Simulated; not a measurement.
# What other settings do to the phonons of PtSe2 (model cell, started as fluorite), part 2 of 2

Wanted: the effect of changed and faulty phonon settings on PtSe2 (model cell, started as fluorite).

DFT PBEsol, scalar-relativistic, plane waves, PAW.

So far, highest frequency on the path or at a solved wavevector (cm⁻¹): step 3 (the dispersion) 171.

The structure was built from a prototype and need not be the compound's stable phase.

## (5) Test: Methfessel-Paxton smearing 0.05 eV

The change under test: Methfessel-Paxton smearing 0.05 eV. Smearing changes how the states near the Fermi level or the gap screen a displacement. Against the base run the input also has a 2×2×2 q mesh.

Contents of input.yaml:

```yaml
crystal:
  lattice:
    - [0.0, 3.0991644051, 3.0991644051]
    - [3.0991644051, 0.0, 3.0991644051]
    - [3.0991644051, 3.0991644051, 0.0]
  atoms:
    - { symbol: Pt, position: [0.0, 0.0, 0.0] }
    - { symbol: Se, position: [0.25, 0.25, 0.25] }
    - { symbol: Se, position: [0.75, 0.75, 0.75] }
kpoints:
  mp_grid: { grid: [12, 12, 12] }
hamiltonian:
  xc: pbesol
scf:
  occupations: { method: methfessel_paxton, width: 0.05 }
output:
  eigenvalues: true
phonons:
  method: dfpt
  qmesh: [2, 2, 2]
  temperatures: { t_max: 1000, t_step: 50 }
  qpath:
    path:
      - [[0.0, 0.0, 0.0], [0.5, 0.0, 0.5], [0.625, 0.25, 0.625]]
      - [[0.375, 0.375, 0.75], [0.0, 0.0, 0.0], [0.5, 0.5, 0.5], [0.5, 0.25, 0.75], [0.5, 0.0, 0.5]]
    npoints: 10
```

On the command line:

```sh
$ dft run input.yaml --threads 4 --pin off --max-ram 7168MiB --backend cpu --events-out ev --progress --plain --runs-dir out
```

Numbers of over 12 decimals in the logs are rounded to 6 here.

What it wrote:

```text
[...]
Crystal: 3 atoms, lattice volume = 59.534 Å³
Basis set: ecut = 420 eV, 1211 PW (Γ), exchange–correlation on 60×60×60 points (8 copies of the dense FFT grid, shifted against one another)
Bands: 30, of which v1, the nominal top of the filled ones, is band 25 counted from 1 (24 counted from 0)
Symmetry: 48 space group operations
k-points: 72 of 1728
[...]
SCF iter   1: F=—  HF=-23232.074609 eV  |F-HF|=—  |Δ(HF+E_count)|=         —  Δρ=7.63e-3  dr2=3.36e-2  ethr=1.77e-3  ⟨swp⟩=5.8  Hψ=8303  notcnv=0
[...]
SCF iter   9: F=-23232.066225 eV  HF=-23232.066225 eV  |F-HF|=0.00e0  |Δ(HF+E_count)|=  3.53e-10  S|Δr|=    0.00e0  Δρ=1.11e-7  dr2=3.45e-12  ethr=1.00e-12  ⟨swp⟩=5.1  Hψ=12010  notcnv=0
SCF 1 converged in 9 iterations: F = -23232.066225 eV  dr2 = 3.45e-12
[...]
SCF iter   4: F=-23232.066225 eV  HF=-23232.066225 eV  |F-HF|=7.28e-12  |Δ(HF+E_count)|=  3.64e-12  S|Δr|=    0.00e0  Δρ=9.47e-8  dr2=7.74e-12  ethr=1.00e-12  ⟨swp⟩=2.5  Hψ=4601  notcnv=0
SCF 2 converged in 4 iterations: F = -23232.066225 eV  dr2 = 7.74e-12
[...]
SCF converged after 9 iterations
[...]
Free energy (F): -23232.066225 eV
[...]
Internal energy: -23232.065947 eV  (E = F + TS)
E sigma→0 (E₀):  -23232.066156 eV
Entropy (-TS):   -0.000278 eV (-0.093 meV/atom)
Fermi energy:    14.221628 eV
[...]
--- Band table (eV; the first three rows and the last of 72) ---
  k-point 0: bands = [... 21 lower, 12.7761, 12.7761, 12.7761, 14.2443, 14.2443, 14.2443, 15.8607, 17.1896, ... 1 higher]
  k-point 1: bands = [... 21 lower, 12.1678, 12.6731, 12.6731, 14.0439, 14.2041, 14.2041, 16.2147, 17.4219, ... 1 higher]
  k-point 2: bands = [... 21 lower, 11.0383, 12.3427, 12.3427, 13.5206, 14.1767, 14.1767, 16.7188, 18.0295, ... 1 higher]
  k-point 71: bands = [... 21 lower, 10.3163, 11.0101, 12.5698, 12.5698, 14.2692, 16.0018, 16.9038, 18.9596, ... 1 higher]
[...]
ASR residual: 1.195e-4 → 0.000e0 eV/Å²; symmetrization residual: 8.613e-6 eV/Å²
  ASR residual per site (eV/Å²): 1.19e-4 7.79e-6 7.79e-6
  Γ frequencies (cm⁻¹): -109.65 -109.65 -109.65 -48.65 -48.65 -48.65 0.00 0.00 0.00
--- Phonons (arbitrary-q DFPT): 3 irreducible q on the 2×2×2 mesh ---
[...]
interpolated dispersion: 62 rows × 9 modes
[...]
```

It took 2.1 min on 4 threads of Arm Neoverse V1, shared host; peak memory 2.2 GiB; 8.1 min of CPU time.

This step gave:

* sum-rule residual before enforcement: 1.19e-4 eV/Å²
* lowest frequency on the path: -109.6 cm⁻¹
* highest frequency on the path or at a solved wavevector: 198.8 cm⁻¹
* highest optical mode at the zone centre (no LO-TO term): -48.65 cm⁻¹
* lowest optical zone-centre mode: -109.7 cm⁻¹
* lowest mode on the q mesh (acoustic modes at Γ apart): -109.7 cm⁻¹

Frequencies (cm⁻¹) solved at each irreducible wavevector; negative means imaginary. Frequencies by wavevector, by row:

```csv
q in reciprocal lattice units,star,mode 1,mode 2,mode 3,mode 4,mode 5,mode 6,mode 7,mode 8,mode 9
0 0 0,1,-109.7,-109.7,-109.7,-48.6,-48.6,-48.6,0,0,0
0 0 -0.5,4,-79.4,-79.4,-53.1,-53.1,59.7,59.7,73.6,137.4,142.7
0 -0.5 -0.5,3,-58.8,-58.8,42.7,58.4,58.4,99,138.4,138.4,198.8
```

Patterns of degenerate modes are one choice out of their space. Modes at Γ, with each element's share of the kinetic energy (negative means imaginary):

```csv
mode,frequency (cm⁻¹),symmetry,Pt %,Se %
1,-109.7,T1u,45,55
2,-109.7,T1u,45,55
3,-109.7,T1u,45,55
4,-48.6,T2g,0,100
5,-48.6,T2g,0,100
6,-48.6,T2g,0,100
7,0.0,acoustic,55,45
8,0.0,acoustic,55,45
9,0.0,acoustic,55,45
```

Displacements in mode 1 (-109.7 cm⁻¹), the largest set to 1:
```
Pt1  0.00  0.24  0.81
Se2  0.00 -0.30 -1.00
Se3  0.00 -0.30 -1.00
```

Displacements in mode 5 (-48.6 cm⁻¹), the largest set to 1:
```
Pt1  0.00  0.00  0.00
Se2  1.00  0.68 -0.08
Se3 -1.00 -0.68  0.08
```

With Methfessel-Paxton smearing 0.05 eV the modes at Γ move by up to 77.1 cm⁻¹.

## (6) Test: Gaussian smearing 0.3 eV

The change under test: Gaussian smearing 0.3 eV. Smearing changes how the states near the Fermi level or the gap screen a displacement. Against the base run the input also has a 2×2×2 q mesh.

Changes to input.yaml since step 5:

```diff
@@ -14,3 +14,3 @@
 scf:
-  occupations: { method: methfessel_paxton, width: 0.05 }
+  occupations: { method: gaussian, width: 0.3 }
 output:
```

What it wrote:

```text
[...]
Crystal: 3 atoms, lattice volume = 59.534 Å³
Basis set: ecut = 420 eV, 1211 PW (Γ), exchange–correlation on 60×60×60 points (8 copies of the dense FFT grid, shifted against one another)
Bands: 30, of which v1, the nominal top of the filled ones, is band 25 counted from 1 (24 counted from 0)
Symmetry: 48 space group operations
k-points: 72 of 1728
[...]
SCF iter   1: F=—  HF=-23232.144229 eV  |F-HF|=—  |Δ(HF+E_count)|=         —  Δρ=7.12e-3  dr2=2.70e-2  ethr=1.77e-3  ⟨swp⟩=4.9  Hψ=7712  notcnv=0
[...]
SCF iter   9: F=-23232.137247 eV  HF=-23232.137247 eV  |F-HF|=7.28e-12  |Δ(HF+E_count)|=  3.64e-12  Δρ=1.19e-8  dr2=5.68e-14  ethr=1.00e-12  ⟨swp⟩=5.1  Hψ=9006  notcnv=0
SCF 1 converged in 9 iterations: F = -23232.137247 eV  dr2 = 5.68e-14
[...]
SCF iter   6: F=-23232.137247 eV  HF=-23232.137247 eV  |F-HF|=1.46e-11  |Δ(HF+E_count)|=    0.00e0  Δρ=9.66e-8  dr2=8.47e-12  ethr=1.00e-12  ⟨swp⟩=1.2  Hψ=2661  notcnv=0
SCF 2 converged in 6 iterations: F = -23232.137247 eV  dr2 = 8.47e-12
[...]
SCF converged after 9 iterations
Free energy (F): -23232.137247 eV
[...]
Internal energy: -23232.015479 eV  (E = F + TS)
E sigma→0 (E₀):  -23232.076363 eV
Entropy (-TS):   -0.121768 eV (-40.589 meV/atom)
Fermi energy:    14.085193 eV
[...]
--- Band table (eV; the first three rows and the last of 72) ---
  k-point 0: bands = [... 21 lower, 12.7794, 12.7794, 12.7794, 14.2553, 14.2553, 14.2553, 15.8674, 17.1919, ... 1 higher]
  k-point 1: bands = [... 21 lower, 12.1724, 12.6773, 12.6773, 14.0533, 14.2145, 14.2145, 16.2207, 17.4245, ... 1 higher]
  k-point 2: bands = [... 21 lower, 11.0439, 12.3484, 12.3484, 13.5287, 14.1861, 14.1861, 16.7241, 18.0324, ... 1 higher]
  k-point 71: bands = [... 21 lower, 10.3304, 11.0231, 12.5793, 12.5793, 14.2721, 16.0075, 16.9092, 18.9614, ... 1 higher]
[...]
ASR residual: 1.061e-4 → 0.000e0 eV/Å²; symmetrization residual: 5.145e-6 eV/Å²
  ASR residual per site (eV/Å²): 1.06e-4 3.08e-6 3.08e-6
  Γ frequencies (cm⁻¹): -20.34 -20.34 -20.34 0.00 0.00 0.00 90.33 90.33 90.33
--- Phonons (arbitrary-q DFPT): 3 irreducible q on the 2×2×2 mesh ---
[...]
interpolated dispersion: 62 rows × 9 modes
[...]
```

The job ended after 2.2 min (4 threads; peak memory 2.3 GiB).

This step gave:

```yaml
sum_rule_residual_before_enforcement: 1.06e-4 eV/Å²
lowest_frequency_on_the_path: -66.54 cm⁻¹
highest_frequency_on_the_path_or_at_a_solved_wavevector: 185.4 cm⁻¹
highest_optical_mode_at_the_zone_centre_no_lo_to_term: 90.33 cm⁻¹
lowest_optical_zone_centre_mode: -20.34 cm⁻¹
lowest_mode_on_the_q_mesh_acoustic_modes_at_gamma_apart: -66.54 cm⁻¹
```

Frequencies (cm⁻¹) solved at each irreducible wavevector; negative means imaginary. Frequencies by wavevector, by row:

| q in reciprocal lattice units | star | mode 1 | mode 2 | mode 3 | mode 4 | mode 5 | mode 6 | mode 7 | mode 8 | mode 9 |
| --- | --- | --- | --- | --- | --- | --- | --- | --- | --- | --- |
| 0 0 0 | 1 | -20.3 | -20.3 | -20.3 | 0 | 0 | 0 | 90.3 | 90.3 | 90.3 |
| 0 0 -0.5 | 4 | -14.4 | -14.4 | 67.5 | 72.1 | 72.1 | 74.7 | 74.7 | 134.9 | 145.2 |
| 0 -0.5 -0.5 | 3 | -66.5 | -66.5 | 37.4 | 52.1 | 52.1 | 89.3 | 140.8 | 140.8 | 185.4 |

Patterns of degenerate modes are one choice out of their space. Modes at Γ, with each element's share of the kinetic energy (negative means imaginary):

```csv
mode,frequency (cm⁻¹),symmetry,Pt %,Se %
1,-20.3,T1u,45,55
2,-20.3,T1u,45,55
3,-20.3,T1u,45,55
4,0.0,acoustic,55,45
5,0.0,acoustic,55,45
6,0.0,acoustic,55,45
7,90.3,T2g,0,100
8,90.3,T2g,0,100
9,90.3,T2g,0,100
```

Displacements in mode 1 (-20.3 cm⁻¹), the largest set to 1:
```
Pt1  0.40  0.81  0.58
Se2 -0.50 -1.00 -0.72
Se3 -0.50 -1.00 -0.72
```

Displacements in mode 7 (90.3 cm⁻¹), the largest set to 1:
```
Pt1  0.00  0.00  0.00
Se2  0.08 -0.06 -1.00
Se3 -0.08  0.06  1.00
```

With Gaussian smearing 0.3 eV the modes at Γ move by up to 61.9 cm⁻¹.

For the highest frequency on the path or at a solved wavevector, step 5 gave 199 cm⁻¹; this run, with occupations Gaussian and smearing width 0.3 eV, gives 185 cm⁻¹ (-7 %).

## (7) Outcome

* highest optical mode at the zone centre (no LO-TO term), base: 28.5 cm⁻¹
* lowest optical zone-centre mode, base: -80.1 cm⁻¹
* highest optical mode at the zone centre (no LO-TO term), Methfessel-Paxton smearing 0.05 eV: -48.6 cm⁻¹
* lowest optical zone-centre mode, Methfessel-Paxton smearing 0.05 eV: -110 cm⁻¹
* highest optical mode at the zone centre (no LO-TO term), Gaussian smearing 0.3 eV: 90.3 cm⁻¹
* lowest optical zone-centre mode, Gaussian smearing 0.3 eV: -20.3 cm⁻¹

In words: Of the tests that ran, the largest move (77.1 cm⁻¹) comes with Methfessel-Paxton smearing 0.05 eV. With the unrelaxed cell the modes at Γ move by up to 0.7 cm⁻¹, so here the doubtful setting does no harm at these points. With Methfessel-Paxton smearing 0.05 eV the modes at Γ move by up to 77.1 cm⁻¹. With Gaussian smearing 0.3 eV the modes at Γ move by up to 61.9 cm⁻¹. The base run itself has imaginary modes: it ran to its end, but the structure is not a minimum. With no gap, or one that is small against the smearing, the frequencies hang on the k mesh and the smearing, most of all near Kohn anomalies. A semilocal functional can close a gap that the real compound would have, so the metallic treatment may be an artefact of the level. Spin-orbit coupling is left out, which can matter for the heavy elements here. A phonon run warned that its eigensolver left some bands unconverged in a pass. The starting cell was built on a prototype and not taken from a measurement, so the phase need not exist. These are harmonic frequencies at zero temperature: anharmonic shifts, linewidths and thermal expansion are left out.

[Logs are printed without paths, hosts, clocks, repeated set-up lines and the standing remarks that a program may print on its own settings, such as how far it seeks lower states.]

[Hosts, paths, dates, database ids (printed as entryN), source tags and the programs' standing remarks are cut or masked in the printed files.]
